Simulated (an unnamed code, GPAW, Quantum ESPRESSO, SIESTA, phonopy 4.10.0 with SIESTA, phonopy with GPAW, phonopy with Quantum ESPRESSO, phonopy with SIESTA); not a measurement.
# WS2 (P-6m2): frozen phonons in the unit cell, part 2 of 2

Aim: the zone-centre modes of WS2 (P-6m2) from the forces on displaced atoms, in more than one program.

Quantum ESPRESSO 7.5; DFT LDA, scalar-relativistic, plane waves, JTH PAW pseudopotentials (first level; the others are named where they enter).

So far, highest optical zone-centre mode (no LO-TO term) (cm⁻¹): step 5 (force constants by phonopy, Quantum ESPRESSO LDA (own cell)) 443; step 8 (force constants by phonopy, GPAW LDA (own cell)) 442.

## Step 11: Forces on displaced atoms, SIESTA LDA DZP

Input file forces.py:

```python
import os
import numpy as np
from ase.io import read, write
from ase.units import Rydberg
from ase.calculators.siesta import Siesta
from ase.calculators.siesta.parameters import Species
from glob import glob

def calculator(label):
    return Siesta(label='siesta', directory=label, command='mpirun -n 2 siesta < PREFIX.fdf > PREFIX.out', xc='PW92', basis_set='DZP',
                  energy_shift=0.005 * Rydberg, mesh_cutoff=800 * Rydberg, spin='non-polarized', pseudo_path=os.path.abspath('pseudo'), symlink_pseudos=True,
                  species=[Species(symbol=e, basis_set='DZP', pseudopotential=e + '.psml') for e in ['W', 'S']],
                  fdf_arguments={'kgrid.MonkhorstPack': ['9 0 0 0.0', '0 9 0 0.0', '0 0 1 0.0'], 'SCF.DM.Tolerance': 1e-6, 'MaxSCFIterations': 200, 'SCF.MustConverge': True,
                                 'ElectronicTemperature': '0.01 eV', 'SCF.Mixer.Weight': 0.2, 'SCF.Mixer.History': 8, 'Diag.ParallelOverK': True,
                                 'Grid.CellSampling': ['0.5 0.5 0.0', '0.5 0.0 0.5', '0.0 0.5 0.5']})

forces = []
for name in sorted(glob('POSCAR-*')):
    atoms = read(name, format='vasp')
    atoms.calc = calculator(name.replace('POSCAR', 'disp'))
    forces.append(atoms.get_forces())
    print(name, 'energy', round(atoms.get_potential_energy(), 6), 'eV  largest force', round(float(abs(forces[-1]).max()), 5), 'eV/A', flush=True)
np.save('forces.npy', np.array(forces))
```

Input file POSCAR:

```
W  S 
 1.0000000000000000
     3.1258300569792912    0.0000000000000000    0.0000000000000000
    -1.5629150034896455    2.7070482516907828    0.0000000000000000
     0.0000000000000000    0.0000000000000000   20.0000000000000000
 W   S  
   1   2
Direct
  0.3333333333333333  0.6666666666666666  0.5000000000000000
  0.6666666666666666  0.3333333333333333  0.5787639000000001
  0.6666666666666666  0.3333333333333333  0.4212361000000000
```

Input file displace.py:

```python
import phonopy
from phonopy.interface.calculator import read_crystal_structure, write_supercells_with_displacements

cell, info = read_crystal_structure('POSCAR', interface_mode='vasp')
ph = phonopy.Phonopy(cell, supercell_matrix=[1, 1, 1], primitive_matrix='P')
ph.generate_displacements(distance=0.03)
write_supercells_with_displacements('vasp', ph.supercell, ph.supercells_with_displacements)
ph.save('phonopy_disp.yaml')
print(len(ph.supercells_with_displacements), 'displaced supercells of', len(ph.supercell), 'atoms')
```

Run with:

```console
$ python displace.py
$ python forces.py
```

Worked out from the results:

```
net force left over, by displaced cell : 2.30e-4, 4.20e-4, 2.00e-4 eV/Å
```

The largest force components lie between 0.55 and 1.0 eV/Å.

## Step 12: Force constants by phonopy, SIESTA LDA DZP

Input file phonons.py:

```python
import numpy as np
import phonopy

ph = phonopy.load('phonopy_disp.yaml', produce_fc=False, is_nac=False)
f = np.load('forces.npy')
ph.forces = f - f.mean(axis=1, keepdims=True)
ph.produce_force_constants()
ph.symmetrize_force_constants()
ph.run_qpoints([[0, 0, 0]])
print('THz', np.round(ph.qpoints.frequencies[0], 3))
ph.set_irreps([0, 0, 0], degeneracy_tolerance=0.05)
ph.show_irreps()
```

Run with:

```console
$ python phonons.py
```

Worked out from the results:

* highest optical zone-centre mode (no LO-TO term): 444.0 cm⁻¹
* lowest optical zone-centre mode: 295.8 cm⁻¹

No LO-TO term; unit eigenvectors of the mass-weighted matrix. The modes at Γ (shares of kinetic energy by element, %):

```
mode  frequency (cm⁻¹)  W %  S %
   1               0.0   74   26
   2               0.0   74   26
   3               0.0   74   26
   4             295.8    0  100
   5             295.8    0  100
   6             359.8   26   74
   7             359.8   26   74
   8             423.6    0  100
   9             444.0   26   74
```

The highest optical mode goes from 443.2 cm⁻¹ in the first level to 444.0 cm⁻¹ in the same cell.

## Step 13: Side by side: Quantum ESPRESSO LDA JTH PAW 40 (own cell) and SIESTA LDA DZP

Modes are paired by rank here, not by symmetry.

The SIESTA run has an energy shift of 0.005 Ry.

Numbers from this step:

```
root-mean-square difference : 2.82 cm⁻¹
largest difference          : 4.32 cm⁻¹
```

Mode numbers are those of the first run; the acoustic modes at Γ are left out. Frequencies side by side, by row:

```
q (reciprocal lattice)  mode  Quantum ESPRESSO LDA JTH PAW 40 (own cell) (cm⁻¹)  SIESTA LDA DZP (cm⁻¹)
                 0 0 0     4                                              300.1                  295.8
                 0 0 0     5                                              300.1                  295.8
                 0 0 0     6                                              361.5                  359.8
                 0 0 0     7                                              361.5                  359.8
                 0 0 0     8                                              421.6                  423.6
                 0 0 0     9                                              443.2                    444
```

The largest difference on the solved modes is 4.3 cm⁻¹, 0.97 % of the first level's highest frequency, between 300 and 296 cm⁻¹ as paired by rank.

## Step 14: Atoms to rest in the given cell, SIESTA LDA TZP

The cell is kept, and the atoms are brought to rest at this level, so that the force constants belong to its own geometry. Strictly confined atomic orbitals (TZP) keep the basis small; forces then carry an error of the basis and a ripple from the real-space grid.

This step: DFT LDA, numerical atomic orbitals (TZP), PseudoDojo norm-conserving pseudopotentials converted to PSML (SIESTA 5.4.2).

Input file relax.py:

```python
import os
import numpy as np
from ase.io import read, write
from ase.units import Rydberg
from ase.calculators.siesta import Siesta
from ase.calculators.siesta.parameters import Species
from ase.constraints import FixSymmetry
from ase.optimize import BFGS

def calculator(label):
    return Siesta(label='siesta', directory=label, command='mpirun -n 2 siesta < PREFIX.fdf > PREFIX.out', xc='PW92', basis_set='TZP',
                  energy_shift=0.02 * Rydberg, mesh_cutoff=800 * Rydberg, spin='non-polarized', pseudo_path=os.path.abspath('pseudo'), symlink_pseudos=True,
                  species=[Species(symbol=e, basis_set='TZP', pseudopotential=e + '.psml') for e in ['W', 'S']],
                  fdf_arguments={'kgrid.MonkhorstPack': ['9 0 0 0.0', '0 9 0 0.0', '0 0 1 0.0'], 'SCF.DM.Tolerance': 1e-6, 'MaxSCFIterations': 200, 'SCF.MustConverge': True,
                                 'ElectronicTemperature': '0.01 eV', 'SCF.Mixer.Weight': 0.2, 'SCF.Mixer.History': 8, 'Diag.ParallelOverK': True,
                                 'Grid.CellSampling': ['0.5 0.5 0.0', '0.5 0.0 0.5', '0.0 0.5 0.5']})

atoms = read('POSCAR')
atoms.set_constraint(FixSymmetry(atoms, symprec=1e-3))
atoms.calc = calculator('relax')
opt = BFGS(atoms, trajectory='relax.traj')
if not opt.run(fmax=0.002, steps=80):
    raise RuntimeError('relaxation not converged')
print('cell', atoms.cell.cellpar().round(4), 'volume per atom', round(atoms.get_volume() / len(atoms), 4))
```

Input file POSCAR:

```
W  S 
 1.0000000000000000
     3.1258300569792912    0.0000000000000000    0.0000000000000000
    -1.5629150034896455    2.7070482516907828    0.0000000000000000
     0.0000000000000000    0.0000000000000000   20.0000000000000000
 W   S  
   1   2
Direct
  0.3333333333333334  0.6666666666666666  0.5000000000000000
  0.6666666666666666  0.3333333333333334  0.5780058000000000
  0.6666666666666666  0.3333333333333334  0.4219942000000000
```

Run with:

```console
$ python relax.py
```

No atom moved by 0.005 Å in the relaxation.

The free energy falls by 0.0 meV an atom, and the optimiser's largest gradient ends at 0.001 eV/Å.

## Step 15: Displaced cells, SIESTA LDA TZP

forces.py, as its differences from that of step 11:

```diff
@@ -9,5 +9,5 @@
 def calculator(label):
-    return Siesta(label='siesta', directory=label, command='mpirun -n 2 siesta < PREFIX.fdf > PREFIX.out', xc='PW92', basis_set='DZP',
-                  energy_shift=0.005 * Rydberg, mesh_cutoff=800 * Rydberg, spin='non-polarized', pseudo_path=os.path.abspath('pseudo'), symlink_pseudos=True,
-                  species=[Species(symbol=e, basis_set='DZP', pseudopotential=e + '.psml') for e in ['W', 'S']],
+    return Siesta(label='siesta', directory=label, command='mpirun -n 2 siesta < PREFIX.fdf > PREFIX.out', xc='PW92', basis_set='TZP',
+                  energy_shift=0.02 * Rydberg, mesh_cutoff=800 * Rydberg, spin='non-polarized', pseudo_path=os.path.abspath('pseudo'), symlink_pseudos=True,
+                  species=[Species(symbol=e, basis_set='TZP', pseudopotential=e + '.psml') for e in ['W', 'S']],
                   fdf_arguments={'kgrid.MonkhorstPack': ['9 0 0 0.0', '0 9 0 0.0', '0 0 1 0.0'], 'SCF.DM.Tolerance': 1e-6, 'MaxSCFIterations': 200, 'SCF.MustConverge': True,
```

Input file POSCAR:

```
W  S 
 1.0000000000000000
     3.1258300569792912    0.0000000000000000    0.0000000000000000
    -1.5629150034896455    2.7070482516907828    0.0000000000000000
     0.0000000000000000    0.0000000000000000   20.0000000000000000
 W   S  
   1   2
Direct
  0.3333333333333333  0.6666666666666666  0.5000000000000000
  0.6666666666666666  0.3333333333333333  0.5781244000000000
  0.6666666666666666  0.3333333333333333  0.4218756000000000
```

displace.py is that of step 11.

Run with:

```console
$ python displace.py
$ python forces.py
```

Numbers from this step:

- net force left over, by displaced cell: 0.00154, 0.0023, 0.00252 eV/Å

The largest force components lie between 0.56 and 1.0 eV/Å.

## Step 16: From forces to phonons, SIESTA LDA TZP

phonons.py is that of step 12.

Run with:

```console
$ python phonons.py
```

Numbers from this step:

```
highest optical zone-centre mode (no LO-TO term) : 443.8 cm⁻¹
lowest optical zone-centre mode                  : 303.3 cm⁻¹
```

No LO-TO term; unit eigenvectors of the mass-weighted matrix. The modes at Γ (shares of kinetic energy by element, %):

```
mode  frequency (cm⁻¹)  W %  S %
   1               0.0   74   26
   2               0.0   74   26
   3               0.0   74   26
   4             303.3    0  100
   5             303.3    0  100
   6             364.6   26   74
   7             364.6   26   74
   8             427.5    0  100
   9             443.8   26   74
```

The highest optical mode goes from 443.2 cm⁻¹ in the first level to 443.8 cm⁻¹ in the same cell.

## Step 17: Side by side: Quantum ESPRESSO LDA JTH PAW 40 (own cell) and SIESTA LDA TZP

The SIESTA run has an energy shift of 0.02 Ry.

Numbers from this step:

- root-mean-square difference: 3.51 cm⁻¹
- largest difference: 5.89 cm⁻¹

Mode numbers are those of the first run; the acoustic modes at Γ are left out. Frequencies side by side, by row:

```
q (reciprocal lattice)  mode  Quantum ESPRESSO LDA JTH PAW 40 (own cell) (cm⁻¹)  SIESTA LDA TZP (cm⁻¹)
                 0 0 0     4                                              300.1                  303.3
                 0 0 0     5                                              300.1                  303.3
                 0 0 0     6                                              361.5                  364.6
                 0 0 0     7                                              361.5                  364.6
                 0 0 0     8                                              421.6                  427.5
                 0 0 0     9                                              443.2                  443.8
```

The largest difference on the solved modes is 5.9 cm⁻¹, 1.3 % of the first level's highest frequency, between 422 and 427 cm⁻¹ as paired by rank.

## Step 18: All levels side by side

Results are set side by side.

Optical modes at the zone centre, no LO-TO term. Levels:

```
                                     level  volume (Å³/atom)  highest (cm⁻¹)  median (cm⁻¹)  lowest optical (cm⁻¹)  imaginary modes
Quantum ESPRESSO LDA JTH PAW 40 (own cell)             56.41           443.2          361.5                  300.1                0
                   GPAW LDA 600 (own cell)             56.29           442.4          360.8                  299.1                0
                            SIESTA LDA DZP             56.41             444          359.8                  295.8                0
                            SIESTA LDA TZP             56.41           443.8          364.6                  303.3                0
```

The highest mode spans 442.4 to 444.0 cm⁻¹ over the rows.

## Step 19: What came out

```json
{"space group after relaxation": "P-6m2", "highest and lowest optical mode, Quantum ESPRESSO LDA JTH PAW 40 (own cell)": "443 and 300 cm⁻¹", "highest and lowest optical mode, GPAW LDA 600 (own cell)": "442 and 299 cm⁻¹", "highest and lowest optical mode, SIESTA LDA DZP": "444 and 296 cm⁻¹", "highest and lowest optical mode, SIESTA LDA TZP": "444 and 303 cm⁻¹", "highest optical zone-centre mode (no LO-TO term) (first level)": "443.2 cm⁻¹"}
```

What this shows: With Quantum ESPRESSO LDA the optical modes of WS2 at the zone centre run from 300 to 443 cm⁻¹, so it is stable at Γ. In the first level's cell, SIESTA LDA DZP misses Quantum ESPRESSO LDA JTH PAW 40 by 0.64 %, and SIESTA LDA TZP, the farthest, misses it by 0.79 % of its highest frequency (root mean square). Each in its own relaxed cell, GPAW LDA 600 misses Quantum ESPRESSO LDA JTH PAW 40 by 0.18 % of its highest frequency (root mean square). Of the further levels GPAW LDA 600 (own cell) and SIESTA LDA DZP stand closest, 0.50 % apart by the same measure. Where modes are paired by rank, a crossing of modes can hide larger changes than these shares show. No row of the table has an imaginary mode at the zone centre; other wavevectors were not solved. These are harmonic frequencies at zero temperature: anharmonic shifts and linewidths and thermal expansion are left out. Spin-orbit coupling is left out, which can matter for the heavy elements here. The sheet is repeated along c with vacuum between and no cut of the Coulomb interaction. The unnamed code's run uses PAW files made for PBE under another functional. The sheet was typed on a prototype.

[Host names and launcher messages were left out of these logs when they were recorded.]

[Logs are printed without paths, hosts, clocks, repeated set-up lines and the standing remarks that a program may print on its own settings, such as how far it seeks lower states.]

[Hosts, paths, dates, database ids (printed as entryN), source tags and the programs' standing remarks are cut or masked in the printed files.]
